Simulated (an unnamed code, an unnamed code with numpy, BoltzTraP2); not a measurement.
## Strain and the band edges of LiLuSe2 (invented, CuAu-ordered zincblende type)

Wanted: volume and shear deformation potentials of LiLuSe2 (invented, CuAu-ordered zincblende type), with elastic constants from the same runs. The cell was relaxed beforehand at this level; its volume lies 15.3 % under that of the starting entry.

Main program and level: unnamed code; DFT PBE, scalar-relativistic, plane waves, PAW.

Report form: the programs' logs are mostly left out.

### 1. Starting point

Symmetry: P-4m2, No. 115, tetragonal system. The conventional cell has a = 4.355 Å, b = 4.355 Å, c = 6.021 Å, α = 90.00°, β = 90.00°, γ = 90.00°. Li has 4 Se at 2.61 Å nearest. Lu has 4 Se at 2.68 Å nearest. Nearest to Se lie 2 Li at 2.61 Å and 2 Lu at 2.68 Å. Farther neighbours and most contacts between anions are not listed.

### 2. Tighter thresholds

The runs that follow take small differences, which need a base closer to rest than an ordinary relaxation gives.

Contents of input.yaml:

```yaml
crystal:
  lattice:
    - [4.3548180524, 0.0, 0.0]
    - [0.0, 4.3548180524, 0.0]
    - [0.0, 0.0, 6.0208411233]
  atoms:
    - { symbol: Li, position: [0.0, 0.0, 0.0] }
    - { symbol: Lu, position: [0.5, 0.5, 0.5] }
    - { symbol: Se, position: [0.0, 0.5, 0.2396181937] }
    - { symbol: Se, position: [0.5, 0.0, 0.7603818063] }
kpoints:
  mp_grid: { grid: [6, 6, 4] }
hamiltonian:
  xc: pbe
scf:
  occupations: { method: fixed }
output:
  forces: true
  stress: true
  eigenvalues: true
relax:
  adjacent_minimum: "off"
  f_tol: 0.001
  max_steps: 60
  cell: { stress_tol: 0.01 }
```

The run is started by

```sh
$ dft run input.yaml --threads 2 --pin off --max-ram 5120MiB --backend cpu --events-out ev --progress --plain --runs-dir out
```

Elapsed: 14 s, on 2 threads of Arm Neoverse V2, shared host; peak memory 0.42 GiB; 27 s of CPU time.

Little changed from the start: no atom moved by 0.005 Å and no cell edge by 0.1 %.

This step gave:

```
free energy                         : -25881.1346 eV
pressure                            : -0.007596 GPa
energy per atom                     : -6470.2836 eV
volume per atom                     : 28.55 Å³
VBM k                               : 0, 0, -0.5
CBM k                               : -0.5, -0.5, 0
gap on the ground-state mesh        : 2.949 eV
direct gap on the ground-state mesh : 3.365 eV
```

### 3. Curvature at the band edges

The curvature is taken from levels at small steps around each extremum, in 13 directions and at two step lengths.

input.yaml, the sections that differ from step 2:

```yaml
scf:
  occupations: { method: gaussian, width: 0.01 }
  n_extra_bands: 10
output:
  eigenvalues: true
  eigenstates:
    kpoints:
      - [0.40074278, -0.5, 0.0]
      - [0.406287506, -0.5, 0.0]
      - [0.40074278, -0.494455273, 0.0]
      - [0.40074278, -0.5, 0.007665973]
      - [0.404663493, -0.496079286, 0.0]
      - [0.404663493, -0.503920714, 0.0]
      - [0.404663493, -0.5, 0.005420662]
      - [0.404663493, -0.5, -0.005420662]
      [... 204 more points cut here ...]
checkpoint:
  read: start.run
  write: ck
  compress: false
  write_wavefunctions: false
  write_every: 100000
# crystal, kpoints, hamiltonian: as in step 2
# relax: removed
```

The job ended after 38 s (2 threads; peak memory 0.68 GiB).

Numbers from this step:

| Item | Value |
| --- | --- |
| energy per atom | -6470.2837 eV |
| gap | 2.926 eV |
| least direct gap at the extrema | 3.372 eV |

Principal masses from central differences at 0.008 and 0.03 1/Å; none where several bands meet, where no mass tensor could be fitted or where the gap at the point is too small for a parabola. Band extrema:

```
      band         point      k1    k2    k3  valleys in the zone  degeneracy  E - E_VBM (eV)  direct gap there (eV)  m1 (m_e)  m2 (m_e)  m3 (m_e)  DOS mass of one valley (m_e)  conductivity mass (m_e)  non-parabolicity (1/eV)
conduction  (0.4,-0.5,0)  0.4007  -0.5     0                    4           1           2.926                  3.375     0.899     0.935      1.06                         0.961                    0.959                        -
conduction             Γ       0     0     0                    1           1           3.129                  3.372         -         -         -                             -                        -                        -
   valence             Z       0     0  -0.5                    1           2               0                  3.466         -         -         -                             -                        -                        -
   valence             R       0  -0.5  -0.5                    2           1         -0.1491                  4.425         -         -         -                             -                        -                        -
```

The refined gap is 2.926 eV, 23 meV under the value on the ground-state mesh, which misses an extremum. Spin–orbit coupling is left out, and with these heavy atoms it can move the edges and change the masses.

### 4. Strained cell: uniform, +0.5 %

Uniform scaling of the cell gives the volume potentials and the stiffness against it.

The cell differs from the one that the last finished run ended in (a 4.355 → 4.377 Å, b 4.355 → 4.377 Å, c 6.021 → 6.051 Å).

Contents of input.yaml:

```yaml
crystal:
  lattice:
    - [4.3765921427, 0.0, 0.0]
    - [0.0, 4.3765921427, 0.0]
    - [0.0, 0.0, 6.0509453289]
  atoms:
    - { symbol: Li, position: [0.0, 0.0, 0.0] }
    - { symbol: Lu, position: [0.5, 0.5, 0.5] }
    - { symbol: Se, position: [0.0, 0.5, 0.2396181937] }
    - { symbol: Se, position: [0.5, 0.0, 0.7603818063] }
kpoints:
  mp_grid: { grid: [4, 4, 4] }
hamiltonian:
  xc: pbe
scf:
  occupations: { method: gaussian, width: 0.01 }
  n_extra_bands: 8
output:
  forces: true
  stress: true
  eigenvalues: true
  eigenstates:
    kpoints:
      - [-0.40074278, 0.5, 0.0]
      - [0.5, -0.40074278, 0.0]
      - [0.0, 0.0, 0.0]
      - [0.0, 0.0, 0.5]
  write_potential: true
  volumetric_format: npy
relax:
  adjacent_minimum: "off"
  f_tol: 0.002
  max_steps: 30
```

It took 15 s on 2 threads; peak memory 0.4 GiB; 30 s of CPU time.

The steps of the relaxation:

```
step  energy less that of the first step (eV)  largest force component (eV/Å)
   1                                   0.0000                          0.0801
   2                                   0.0012                          0.1214
   3                                  -0.0009                          0.0011
   4                                  -0.0009                          0.0011
```

Relaxation step 2 was tried and not accepted.

Forces are held to the 8 operations that the run works with; a distortion that breaks them can't arise in this run.

The atoms that moved most (Å):

| atom | dx | dy | dz | length |
| --- | --- | --- | --- | --- |
| Se3 | 0.000 | 0.000 | 0.012 | 0.012 |
| Se4 | 0.000 | 0.000 | -0.012 | 0.012 |

Final coordinates:

```xyz
4
Lattice="4.3766 0.0000 0.0000 0.0000 4.3766 0.0000 0.0000 0.0000 6.0509" Properties=species:S:1:pos:R:3 pbc="T T T"
Li    0.0000    0.0000    0.0000
Lu    2.1883    2.1883    3.0255
Se    0.0000    2.1883    1.4617
Se    2.1883    0.0000    4.5892
```

A gap read on the k-mesh alone can miss the band edges.

From the run's Fermi level; bands 1 to 30 are filled. Levels at the listed points:

```
     k1       k2   k3  band 28 (eV)  band 29 (eV)  band 30 (eV)  band 31 (eV)  band 32 (eV)  band 33 (eV)
-0.4007      0.5    0        -2.118          -2.1        -1.908         1.459         1.594         2.753
    0.5  -0.4007    0        -2.118          -2.1        -1.908         1.459         1.594         2.753
      0        0    0        -2.044        -1.699        -1.699         1.615         1.998         2.434
      0        0  0.5        -2.601        -1.476        -1.476         1.981         3.097         3.245
```

The pressure is -0.45 GPa.

### 5. Strained cell: uniform, -0.5 %

The opposite sign, so that central differences cancel the even orders.

The cell differs from the one that the last finished run ended in (a 4.377 → 4.333 Å, b 4.377 → 4.333 Å, c 6.051 → 5.991 Å).

input.yaml: that of step 4 with these lines changed.

```diff
@@ -2,5 +2,5 @@
   lattice:
-    - [4.3765921427, 0.0, 0.0]
-    - [0.0, 4.3765921427, 0.0]
-    - [0.0, 0.0, 6.0509453289]
+    - [4.3330439621, 0.0, 0.0]
+    - [0.0, 4.3330439621, 0.0]
+    - [0.0, 0.0, 5.9907369177]
   atoms:
```

Wall time 15 s (2 threads); peak memory 0.39 GiB; 29 s of CPU time.

Step by step:

| step | energy less that of the first step (eV) | largest force component (eV/Å) |
| --- | --- | --- |
| 1 | 0.0000 | 0.0849 |
| 2 | 0.0008 | 0.1121 |
| 3 | -0.0010 | 0.0008 |
| 4 | -0.0010 | 0.0010 |

Relaxation step 2 was tried and not accepted.

The run keeps the 8 symmetry operations that it works with, so distortions that break them were not tested.

The atoms that moved most (Å):

```
atom     dx     dy      dz  length
 Se4  0.000  0.000   0.011   0.011
 Se3  0.000  0.000  -0.011   0.011
```

Final coordinates:

```cif
data_structure
_symmetry_space_group_name_H-M 'P 1'
_symmetry_Int_Tables_number 1
_cell_length_a 4.3330
_cell_length_b 4.3330
_cell_length_c 5.9907
_cell_angle_alpha 90.000
_cell_angle_beta 90.000
_cell_angle_gamma 90.000
_cell_volume 112.48
loop_
_atom_site_label
_atom_site_type_symbol
_atom_site_fract_x
_atom_site_fract_y
_atom_site_fract_z
_atom_site_occupancy
Li1 Li 0.00000 0.00000 0.00000 1
Lu2 Lu 0.50000 0.50000 0.50000 1
Se3 Se 0.00000 0.50000 0.23771 1
Se4 Se 0.50000 0.00000 0.76229 1
```

From the run's Fermi level; bands 1 to 30 are filled. Levels at the listed points:

| k1 | k2 | k3 | band 28 (eV) | band 29 (eV) | band 30 (eV) | band 31 (eV) | band 32 (eV) | band 33 (eV) |
| --- | --- | --- | --- | --- | --- | --- | --- | --- |
| -0.4007 | 0.5 | 0 | -2.179 | -2.096 | -1.94 | 1.442 | 1.594 | 2.726 |
| 0.5 | -0.4007 | 0 | -2.179 | -2.096 | -1.94 | 1.442 | 1.594 | 2.726 |
| 0 | 0 | 0 | -2.048 | -1.735 | -1.735 | 1.695 | 1.912 | 2.424 |
| 0 | 0 | 0.5 | -2.635 | -1.472 | -1.472 | 1.999 | 3.153 | 3.224 |

The pressure is 0.48 GPa.

First to last step the energy falls by 0.001 eV; the largest move, 0.011 Å, is that of Se4 and 1 other atom alike.

### 6. Strained cell: along x, +0.5 %

A stretch along x gives the potentials and stresses for that axis.

The cell differs from the one that the last finished run ended in (a 4.333 → 4.377 Å, b 4.333 → 4.355 Å, c 5.991 → 6.021 Å).

input.yaml: that of step 5 with these lines changed.

```diff
@@ -2,5 +2,5 @@
   lattice:
-    - [4.3330439621, 0.0, 0.0]
-    - [0.0, 4.3330439621, 0.0]
-    - [0.0, 0.0, 5.9907369177]
+    - [4.3765921427, 0.0, 0.0]
+    - [0.0, 4.3548180524, 0.0]
+    - [0.0, 0.0, 6.0208411233]
   atoms:
```

The job ended after 23 s (2 threads; peak memory 0.42 GiB).

Step by step:

```csv
step,energy less that of the first step (eV),largest force component (eV/Å)
1,0.0000,0.0588
2,0.0004,0.1010
3,-0.0003,0.0042
4,-0.0003,0.0013
```

Relaxation step 2 was tried and not accepted.

The run keeps the 4 symmetry operations that it works with, so distortions that break them were not tested.

Final coordinates:

```
Li Lu Se
1.0
     4.37659    0.00000    0.00000
     0.00000    4.35482    0.00000
     0.00000    0.00000    6.02084
Li Lu Se
1 1 2
Direct
  0.00000 0.00000 0.99950
  0.50000 0.50000 0.49948
  0.00000 0.50000 0.24070
  0.50000 0.00000 0.76032
```

From the run's Fermi level; bands 1 to 30 are filled. Levels at the listed points:

```csv
k1,k2,k3,band 28 (eV),band 29 (eV),band 30 (eV),band 31 (eV),band 32 (eV),band 33 (eV)
-0.4007,0.5,0,-2.146,-2.097,-1.919,1.453,1.586,2.745
0.5,-0.4007,0,-2.132,-2.109,-1.917,1.444,1.591,2.747
0,0,0,-2.046,-1.735,-1.702,1.634,1.965,2.431
0,0,0.5,-2.608,-1.497,-1.468,1.984,3.106,3.248
```

From the first step to the last the energy fell by 0.000 eV, and the largest move was 0.007 Å (Se3).

### 7. Strained cell: along x, -0.5 %

The cell differs from the one that the last finished run ended in (a 4.377 → 4.333 Å).

input.yaml: that of step 6 with these lines changed.

```diff
@@ -2,3 +2,3 @@
   lattice:
-    - [4.3765921427, 0.0, 0.0]
+    - [4.3330439621, 0.0, 0.0]
     - [0.0, 4.3548180524, 0.0]
```

Wall time 24 s (2 threads); peak memory 0.42 GiB; 48 s of CPU time.

Step by step:

```
step  energy less that of the first step (eV)  largest force component (eV/Å)
   1                                   0.0000                          0.0613
   2                                   0.0003                          0.0974
   3                                  -0.0003                          0.0048
   4                                  -0.0003                          0.0015
```

Relaxation step 2 was tried and not accepted.

Forces are held to the 4 operations that the run works with; a distortion that breaks them can't arise in this run.

Final coordinates:

```xyz
4
Lattice="4.3330 0.0000 0.0000 0.0000 4.3548 0.0000 0.0000 0.0000 6.0208" Properties=species:S:1:pos:R:3 pbc="T T T"
Li    0.0000    0.0000    0.0032
Lu    2.1665    2.1774    3.0135
Se    0.0000    2.1774    1.4360
Se    2.1665    0.0000    4.5786
```

From the run's Fermi level; bands 1 to 30 are filled. Levels at the listed points:

| k1 | k2 | k3 | band 28 (eV) | band 29 (eV) | band 30 (eV) | band 31 (eV) | band 32 (eV) | band 33 (eV) |
| --- | --- | --- | --- | --- | --- | --- | --- | --- |
| -0.4007 | 0.5 | 0 | -2.164 | -2.116 | -1.942 | 1.436 | 1.589 | 2.72 |
| 0.5 | -0.4007 | 0 | -2.178 | -2.106 | -1.944 | 1.444 | 1.584 | 2.718 |
| 0 | 0 | 0 | -2.059 | -1.746 | -1.712 | 1.661 | 1.931 | 2.413 |
| 0 | 0 | 0.5 | -2.616 | -1.495 | -1.464 | 1.985 | 3.131 | 3.205 |

### 8. Strained cell: along z, +0.5 %

A stretch along z gives the potentials and stresses for that axis.

The cell differs from the one that the last finished run ended in (a 4.333 → 4.355 Å, c 6.021 → 6.051 Å).

input.yaml: that of step 7 with these lines changed.

```diff
@@ -2,5 +2,5 @@
   lattice:
-    - [4.3330439621, 0.0, 0.0]
+    - [4.3548180524, 0.0, 0.0]
     - [0.0, 4.3548180524, 0.0]
-    - [0.0, 0.0, 6.0208411233]
+    - [0.0, 0.0, 6.0509453289]
   atoms:
```

Run time: 15 s. Hardware: 2 threads; peak memory 0.39 GiB.

From the run's Fermi level; bands 1 to 30 are filled. Levels at the listed points:

```csv
k1,k2,k3,band 28 (eV),band 29 (eV),band 30 (eV),band 31 (eV),band 32 (eV),band 33 (eV)
-0.4007,0.5,0,-2.149,-2.11,-1.933,1.451,1.593,2.727
0.5,-0.4007,0,-2.149,-2.11,-1.933,1.451,1.593,2.727
0,0,0,-2.057,-1.709,-1.709,1.643,1.965,2.417
0,0,0.5,-2.608,-1.472,-1.472,1.984,3.122,3.204
```

### 9. Strained cell: along z, -0.5 %

The cell differs from the one that the last finished run ended in (c 6.051 → 5.991 Å).

input.yaml: that of step 8 with these lines changed.

```diff
@@ -4,3 +4,3 @@
     - [0.0, 4.3548180524, 0.0]
-    - [0.0, 0.0, 6.0509453289]
+    - [0.0, 0.0, 5.9907369177]
   atoms:
```

It took 15 s on 2 threads; peak memory 0.39 GiB.

From the run's Fermi level; bands 1 to 30 are filled. Levels at the listed points:

| k1 | k2 | k3 | band 28 (eV) | band 29 (eV) | band 30 (eV) | band 31 (eV) | band 32 (eV) | band 33 (eV) |
| --- | --- | --- | --- | --- | --- | --- | --- | --- |
| -0.4007 | 0.5 | 0 | -2.147 | -2.09 | -1.915 | 1.451 | 1.596 | 2.752 |
| 0.5 | -0.4007 | 0 | -2.147 | -2.09 | -1.915 | 1.451 | 1.596 | 2.752 |
| 0 | 0 | 0 | -2.034 | -1.725 | -1.725 | 1.666 | 1.946 | 2.442 |
| 0 | 0 | 0.5 | -2.626 | -1.476 | -1.476 | 1.999 | 3.128 | 3.265 |

### 10. Deformation potentials

Levels of different cells share no zero. Differences between bands need none; single edges are taken against the potential at the nuclei and a deep semicore band.

This step: DFT PBE, scalar-relativistic, plane waves, PAW (unnamed code with numpy post-processing).

Numbers from this step:

* modulus for uniform scaling (Voigt): 30.8 GPa
* conduction volume potential: 2.284 eV, from the deepest semicore band
* valence volume potential: 1.616 eV, from the deepest semicore band
* longitudinal constants: 51.1, 51.1, 31.3 GPa, along x, y and z of the run's Cartesian frame, ions relaxed
* effective acoustic potentials: 2.27, 2.82 eV, electrons and holes, as the scattering model takes them: the volume part, with a shear part where a uniaxial potential or b and d were obtained; below cubic symmetry the r.m.s. over the strain directions that were run, each counted once
* bulk modulus: 29.2 GPa
* volume deformation potential of the gap: 0.668 eV, dE_gap/dlnV
* pressure coefficient of the gap: -6.5 meV/GPa

Central differences at +-0.005; hydro per unit volume strain; mean over a degenerate set; potential at the nuclei: smooth potential under a Gaussian of 0.2 Å, mean over atoms; neither reference gives absolute potentials. Deformation, by row:

```csv
strain,band,point,kx (Å⁻¹),ky (Å⁻¹),kz (Å⁻¹),"dE/d(strain), from the electrostatic potential at the nuclei (eV)",the same from the deepest semicore band (eV),lowest branch less the mean (eV),highest branch less the mean (eV)
hydro,conduction,"(0.4,-0.5,0)",-0.578,-0.721,0,1.639,2.284,-,-
hydro,conduction,Γ,0,0,0,-1.59,-0.945,-,-
hydro,valence,Z,0,0,-0.522,0.97,1.616,0,0
xx,conduction,"(0.4,-0.5,0)",-0.578,-0.721,0,2.336,3.252,-,-
xx,conduction,"(0.4,-0.5,0)",-0.721,-0.578,0,0.632,1.548,-,-
xx,conduction,Γ,0,0,0,-2.182,-1.265,-,-
xx,valence,Z,0,0,-0.522,0.293,1.209,-3.006,3.006
zz,conduction,"(0.4,-0.5,0)",-0.578,-0.721,0,1.934,1.952,-,-
zz,conduction,Γ,0,0,0,-0.373,-0.355,-,-
zz,valence,Z,0,0,-0.522,2.297,2.315,0,0
```

One per cent more volume, by uniform scaling, moves the gap of 2.93 eV by +7 meV.

### 11. Outcome

```json
{
  "modulus for uniform scaling (Voigt)": "30.8 GPa",
  "conduction volume potential": "2.284 eV, from the deepest semicore band",
  "valence volume potential": "1.616 eV, from the deepest semicore band",
  "longitudinal constants": "51.1, 51.1, 31.3 GPa, along x, y and z of the run's Cartesian frame, ions relaxed",
  "effective acoustic potentials": "2.27, 2.82 eV, electrons and holes, as the scattering model takes them: the volume part, with a shear part where a uniaxial potential or b and d were obtained; below cubic symmetry the r.m.s. over the strain directions that were run, each counted once",
  "bulk modulus": "29.2 GPa",
  "volume deformation potential of the gap": "0.668 eV, dE_gap/dlnV",
  "pressure coefficient of the gap": "-6.5 meV/GPa"
}
```

The gap changes by 0.67 eV per unit of uniform volume strain, and by -6 meV per GPa of hydrostatic pressure. Uniform shrinking of the cell narrows the gap. Pressure strains the axes unevenly, so the pressure coefficient follows from the strain along each axis and is not the volume potential over the bulk modulus. Differences between bands need no reference. Shifts of a single edge depend on the reference, and neither one used here is absolute. Spin–orbit coupling is left out, which can shift and split bands of the heavier elements. The structure was built on a prototype and is not known to exist; its stability against other structures was not tested. Below cubic symmetry pressure strains the axes unequally, so the pressure coefficient is built from the potentials along the axes and differs from −a/B.

[Launcher and loader lines and one remark on files are left out of these logs.]

[Logs are printed without paths, hosts, clocks, repeated set-up lines and the standing remarks that a program may print on its own settings, such as how far it seeks lower states.]

[Hosts, paths, dates, database ids (printed as entryN), source tags and the programs' standing remarks are cut or masked in the printed files.]
